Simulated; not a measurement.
# What other settings do to the phonons of In2O (model cell, started as cuprite), part 2 of 2

Which inputs matter for the phonons of In2O (model cell, started as cuprite), and which break the run?

DFT PBEsol, scalar-relativistic, plane waves, PAW.

So far, highest frequency on the path or at a solved wavevector (cm⁻¹): step 3 (phonons on a q mesh) 348.

The structure was built from a prototype and need not be the compound's stable phase.

### Step 4. Test: one atom moved

The change under test: one atom moved. Away from rest the second derivatives are not those of a minimum. Against the base run the input also has no q mesh and a cap on SCF iterations.

The input, input.yaml:

```yaml
crystal:
  lattice:
    - [5.0239327562, 0.0, 0.0]
    - [0.0, 5.0239327562, 0.0]
    - [0.0, 0.0, 5.0239327562]
  atoms:
    - { symbol: O, position: [0.01592378, 0.0, 0.0] }
    - { symbol: O, position: [0.5, 0.5, 0.5] }
    - { symbol: In, position: [0.25, 0.25, 0.25] }
    - { symbol: In, position: [0.75, 0.75, 0.25] }
    - { symbol: In, position: [0.75, 0.25, 0.75] }
    - { symbol: In, position: [0.25, 0.75, 0.75] }
kpoints:
  mp_grid: { grid: [8, 8, 8] }
hamiltonian:
  xc: pbesol
scf:
  occupations: { method: methfessel_paxton, width: 0.2 }
  max_iter: 100
output:
  eigenvalues: true
phonons:
  method: dfpt
```

Launch:

```
$ dft run input.yaml --threads 8 --pin off --max-ram 14336MiB --backend cpu --events-out ev --progress --plain --runs-dir out
```

Numbers of over 12 decimals in the logs are rounded to 6 here.

What it wrote:

```text
[...]
Crystal: 6 atoms, lattice volume = 126.804 Å³
Basis set: ecut = 420 eV, 2517 PW (Γ), exchange–correlation on 72×72×72 points (8 copies of the dense FFT grid, shifted against one another)
Bands: 39, of which v1, the nominal top of the filled ones, is band 32 counted from 1 (31 counted from 0)
Symmetry: 4 space group operations
k-points: 260 of 512 (irreducible under 1 space group operation, time reversal used)
[...]
SCF iter   1: F=—  HF=-23220.098361 eV  |F-HF|=—  |Δ(HF+E_count)|=         —  Δρ=1.06e-2  dr2=1.09e-1  ethr=1.77e-3  ⟨swp⟩=7.0  Hψ=42229  notcnv=0
[...]
SCF iter  11: F=-23220.071894 eV  HF=-23220.071894 eV  |F-HF|=7.28e-12  |Δ(HF+E_count)|=  3.64e-12  S|Δr|=    0.00e0  Δρ=1.86e-8  dr2=7.49e-13  ethr=1.00e-12  ⟨swp⟩=5.0  Hψ=37845  notcnv=0
SCF 1 converged in 11 iterations: F = -23220.071894 eV  dr2 = 7.49e-13
[...]
SCF converged after 11 iterations
[...]
Free energy (F): -23220.071894 eV
[...]
Internal energy: -23220.079191 eV  (E = F + TS)
E sigma→0 (E₀):  -23220.073718 eV
Entropy (-TS):   0.007297 eV (1.216 meV/atom)
Fermi energy:    8.852562 eV
[...]
--- Band table (eV; the first three rows and the last of 260) ---
  k-point 0: bands = [... 28 lower, 4.0549, 7.0394, 7.0446, 10.0650, 10.1942, 10.3280, 12.3466, 12.3526, ... 3 higher]
  k-point 1: bands = [... 28 lower, 4.3108, 7.1579, 7.2709, 9.9229, 10.1056, 10.1825, 11.7992, 12.2062, ... 3 higher]
  k-point 2: bands = [... 28 lower, 4.9547, 7.4977, 7.5315, 9.8361, 9.9005, 10.0010, 10.7657, 11.9243, ... 3 higher]
  k-point 259: bands = [... 28 lower, 8.0308, 8.0721, 8.1596, 8.2373, 8.4080, 8.5418, 8.6732, 10.9305, ... 3 higher]
[...]
k mesh reduced under 1 symmetry operation, with k and −k counted as one. Each operation leaves every solved perturbation unchanged. A smaller set is not used because it would not reduce the number of displacements times k-points to solve
  ASR residual: 1.679e-5 → 0.000e0 eV/Å²; symmetrization residual: 1.131e-5 eV/Å²
  ASR residual per site (eV/Å²): 1.68e-5 6.77e-6 5.69e-6 6.21e-6 6.21e-6 5.69e-6
[...]
```

It took 2.1 min on 8 threads of Intel Xeon Platinum 8488C (Sapphire Rapids), shared host; peak memory 4.5 GiB; 15 min of CPU time.

The run finished. A setting was moved off its sound value on purpose, so it serves as a test and not as the result.

The fault put into the input: an atom off its rest position.

### Step 5. Test: SCF threshold 1e-07 eV

The change under test: SCF threshold 1e-07 eV. Left out, the threshold of a response run is 1e-10 eV or tighter, since second derivatives need a tighter ground state than energies do; the typed value is looser.

input.yaml: that of step 4 with these lines changed.

```diff
@@ -6,3 +6,3 @@
   atoms:
-    - { symbol: O, position: [0.01592378, 0.0, 0.0] }
+    - { symbol: O, position: [0.0, 0.0, 0.0] }
     - { symbol: O, position: [0.5, 0.5, 0.5] }
@@ -18,3 +18,3 @@
   occupations: { method: methfessel_paxton, width: 0.2 }
-  max_iter: 100
+  convergence: { dr2_threshold: 1.0e-07 }
 output:
@@ -23 +23,8 @@
   method: dfpt
+  qmesh: [2, 2, 2]
+  temperatures: { t_max: 1000, t_step: 50 }
+  qpath:
+    path:
+      - [[0.0, 0.0, 0.0], [0.0, 0.5, 0.0], [0.5, 0.5, 0.0], [0.0, 0.0, 0.0], [0.5, 0.5, 0.5], [0.0, 0.5, 0.0]]
+      - [[0.5, 0.5, 0.5], [0.5, 0.5, 0.0]]
+    npoints: 10
```

What it wrote:

```text
[...]
Crystal: 6 atoms, lattice volume = 126.804 Å³
Basis set: ecut = 420 eV, 2517 PW (Γ), exchange–correlation on 72×72×72 points (8 copies of the dense FFT grid, shifted against one another)
Bands: 39, of which v1, the nominal top of the filled ones, is band 32 counted from 1 (31 counted from 0)
Symmetry: 48 space group operations
k-points: 35 of 512
[...]
SCF iter   1: F=—  HF=-23220.107093 eV  |F-HF|=—  |Δ(HF+E_count)|=         —  Δρ=1.05e-2  dr2=1.05e-1  ethr=1.77e-3  ⟨swp⟩=7.0  Hψ=5558  notcnv=0
[...]
SCF iter   7: F=-23220.081315 eV  HF=-23220.081315 eV  |F-HF|=1.88e-9  |Δ(HF+E_count)|=   3.94e-8  S|Δr|=    0.00e0  Δρ=2.77e-6  dr2=1.16e-8  ethr=1.56e-10  ⟨swp⟩=12.3  Hψ=8614  notcnv=0
SCF 1 converged in 7 iterations: F = -23220.081315 eV  dr2 = 1.16e-8
[...]
SCF iter   2: F=-23220.081315 eV  HF=-23220.081315 eV  |F-HF|=5.06e-10  |Δ(HF+E_count)|=   1.11e-8  S|Δr|=    0.00e0  Δρ=1.60e-6  dr2=4.76e-9  ethr=1.87e-11  ⟨swp⟩=6.4  Hψ=4352  notcnv=0
SCF 2 converged in 2 iterations: F = -23220.081315 eV  dr2 = 4.76e-9
[...]
SCF converged after 7 iterations
[...]
Free energy (F): -23220.081315 eV
[...]
Internal energy: -23220.089060 eV  (E = F + TS)
E sigma→0 (E₀):  -23220.083252 eV
Entropy (-TS):   0.007745 eV (1.291 meV/atom)
Fermi energy:    8.846342 eV
[...]
--- Band table (eV; the first three rows and the last of 35) ---
  k-point 0: bands = [... 28 lower, 3.9810, 7.0398, 7.0398, 10.2000, 10.2000, 10.2000, 12.3530, 12.3530, ... 3 higher]
  k-point 1: bands = [... 28 lower, 4.2982, 7.1549, 7.2714, 10.0001, 10.1114, 10.1114, 11.7973, 12.2075, ... 3 higher]
  k-point 2: bands = [... 28 lower, 4.9541, 7.4958, 7.5365, 9.9080, 9.9080, 9.9298, 10.7599, 11.9247, ... 3 higher]
  k-point 34: bands = [... 28 lower, 8.0979, 8.1364, 8.1364, 8.1364, 8.5423, 8.5423, 8.5423, 10.9316, ... 3 higher]
[...]
ASR residual: 9.726e-4 → 0.000e0 eV/Å²; symmetrization residual: 9.986e-8 eV/Å²
  ASR residual per site (eV/Å²): 9.73e-4 9.73e-4 2.63e-4 2.63e-4 2.63e-4 2.63e-4
[...]
--- Phonons (arbitrary-q DFPT): 4 irreducible q on the 2×2×2 mesh ---
[...]
interpolated dispersion: 62 rows × 18 modes
[...]
```

Run time: 2.1 min. Hardware: 8 threads; peak memory 3.5 GiB.

This step gave:

```
sum-rule residual before enforcement : 9.73e-4 eV/Å²
```

Frequencies (cm⁻¹) solved at each irreducible wavevector; negative means imaginary. Frequencies by wavevector, by row:

| q in reciprocal lattice units | star | mode 1 | mode 2 | mode 3 | mode 4 | mode 16 | mode 17 | mode 18 |
| --- | --- | --- | --- | --- | --- | --- | --- | --- |
| 0 0 0 | 1 | -86.7 | -86.7 | -86.7 | -80.7 | 314.1 | 314.1 | 314.1 |
| 0 0 -0.5 | 3 | -208.7 | -208.7 | -91.7 | -91.7 | 243.4 | 330 | 330 |
| 0 -0.5 -0.5 | 3 | -152.3 | -152.3 | -135.2 | -135.2 | 218.5 | 346 | 346 |
| -0.5 -0.5 -0.5 | 1 | -93 | -93 | -93 | -82.9 | 347.5 | 347.5 | 347.5 |

Patterns of degenerate modes are one choice out of their space. Modes at Γ, with each element's share of the kinetic energy (negative means imaginary):

| mode | frequency (cm⁻¹) | symmetry | O % | In % |
| --- | --- | --- | --- | --- |
| 1 | -86.7 | T2u | 0 | 100 |
| 2 | -86.7 | T2u | 0 | 100 |
| 3 | -86.7 | T2u | 0 | 100 |
| 4 | -80.7 | T1u | 22 | 78 |
| 5 | -80.7 | T1u | 22 | 78 |
| 6 | -80.7 | T1u | 22 | 78 |
| 7 | -79.8 | Eu | 0 | 100 |
| 8 | -79.8 | Eu | 0 | 100 |
| 9 | 0.0 | acoustic | 7 | 93 |
| 10 | 0.0 | acoustic | 7 | 93 |
| 11 | 0.0 | acoustic | 7 | 93 |
| 12 | 179.1 | T2g | 100 | 0 |
| 13 | 179.1 | T2g | 100 | 0 |
| 14 | 179.1 | T2g | 100 | 0 |
| 15 | 215.1 | A2u | 0 | 100 |
| 16 | 314.1 | T1u | 71 | 29 |
| 17 | 314.1 | T1u | 71 | 29 |
| 18 | 314.1 | T1u | 71 | 29 |

With SCF threshold 1e-07 eV the modes on the same q mesh, paired by rank, move by less than 0.1 cm⁻¹.

### Step 6. Outcome

| Quantity | Value |
| --- | --- |
| highest optical mode at the zone centre (no LO-TO term), base | 314 cm⁻¹ |
| lowest optical zone-centre mode, base | -86.7 cm⁻¹ |
| highest optical mode at the zone centre (no LO-TO term), SCF threshold 1e-07 eV | 314 cm⁻¹ |
| lowest optical zone-centre mode, SCF threshold 1e-07 eV | -86.7 cm⁻¹ |

With one atom moved the lowest optical mode at Γ goes from -86.7 to -93.2 cm⁻¹ and the highest from 314.1 to 359.8 cm⁻¹, and the result is not to be trusted. With SCF threshold 1e-07 eV the modes on the same q mesh, paired by rank, move by less than 0.1 cm⁻¹. The base run itself has imaginary modes: it ran to its end, but the structure is not a minimum. With no gap, or one that is small against the smearing, the frequencies hang on the k mesh and the smearing, most of all near Kohn anomalies. A phonon run warned that its eigensolver left some bands unconverged in a pass. The starting cell was built on a prototype and not taken from a measurement, so the phase need not exist. These are harmonic frequencies at zero temperature: anharmonic shifts, linewidths and thermal expansion are left out.

[Logs are printed without paths, hosts, clocks, repeated set-up lines and the standing remarks that a program may print on its own settings, such as how far it seeks lower states.]

[Hosts, paths, dates, database ids (printed as entryN), source tags and the programs' standing remarks are cut or masked in the printed files.]
